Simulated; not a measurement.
# Anchor groups on (CH2)4 between Au (111), adatom

How much does the anchor group change the conductance?

**Method.** Plane waves with PAW datasets, PBE, no spin-orbit coupling. The bridge and the tips are relaxed, the rest of the electrodes held; T(E) comes from matching to semi-infinite leads, and G is the program's own average at 300 K. Faces are 3×3 cells of 47 to 74 metal atoms in all. The error column is the largest term of the program's estimate.

Results:

| ends | G (G₀) | error term of G (%) | gap of the free, hydrogen-closed molecule (eV) |
| --- | --- | --- | --- |
| isocyanide ends | 1.3e-4 | 159 | - |
| amine ends | 0.0025 | 187 | - |
| methyl sulfide ends | 0.0037 | 54 | - |
| thiolate ends | 0.023 | 256 | 4.63 |
| direct metal-carbon ends | 0.24 | 45 | - |

What this shows: The conductance runs from 1.3e-4 G₀ (isocyanide ends) to 0.24 G₀ (direct metal-carbon ends), 3.3 decades.

What the numbers leave out: One built geometry a row, whose anchor torsions and contact lengths can move G severalfold; rows with an error term over 50 % are rough, and junctions over 400 %, saturated chains with a gauche kink, phenylene ethynylenes twisted by over 30°, acetylide ends, chain electrodes and runs without the program's own G are left out. Semilocal functionals put frontier levels too near the Fermi level, so values are too high as a rule, most of all where a resonance reaches the Fermi level. No row is spin-polarised. Runs on some systems are kept out of this data set and are not in the table, so it may lack members of the series.

Measured cost of this study's runs, whether or not they are used above (PBE, cutoff 420 eV), on shared hosts:

| run | formula | atoms | k-mesh | hardware | wall time |
| --- | --- | --- | --- | --- | --- |
| SCF, transmission and DOS | H4Au37C3N | 90 | 4×4×1 | 1 × NVIDIA GB200 (shared by up to 2 runs) with 16 threads of Arm Neoverse V2 | 3.2 min |
| SCF, transmission and DOS | H6Au37C2N | 92 | 4×4×1 | 1 × NVIDIA GB200 (shared by up to 2 runs) with 16 threads of Arm Neoverse V2 | 3.4 min |
| SCF, transmission and DOS | H7Au37C3S | 96 | 4×4×1 | 1 × NVIDIA GB200 (shared by up to 2 runs) with 16 threads of Arm Neoverse V2 | 3.7 min |
| relaxation of atoms | H5C2S | 16 | 1×1×1 | 16 threads of Arm Neoverse V2 | 7 s |
| SCF, transmission and DOS | H8Au47C4S2 | 61 | 4×4×1 | 16 threads of Arm Neoverse V2 | 40 min |
| SCF, transmission and DOS | H4Au37C2 | 86 | 4×4×1 | 1 × NVIDIA GB200 (shared by up to 2 runs) with 16 threads of Arm Neoverse V2 | 3.5 min |
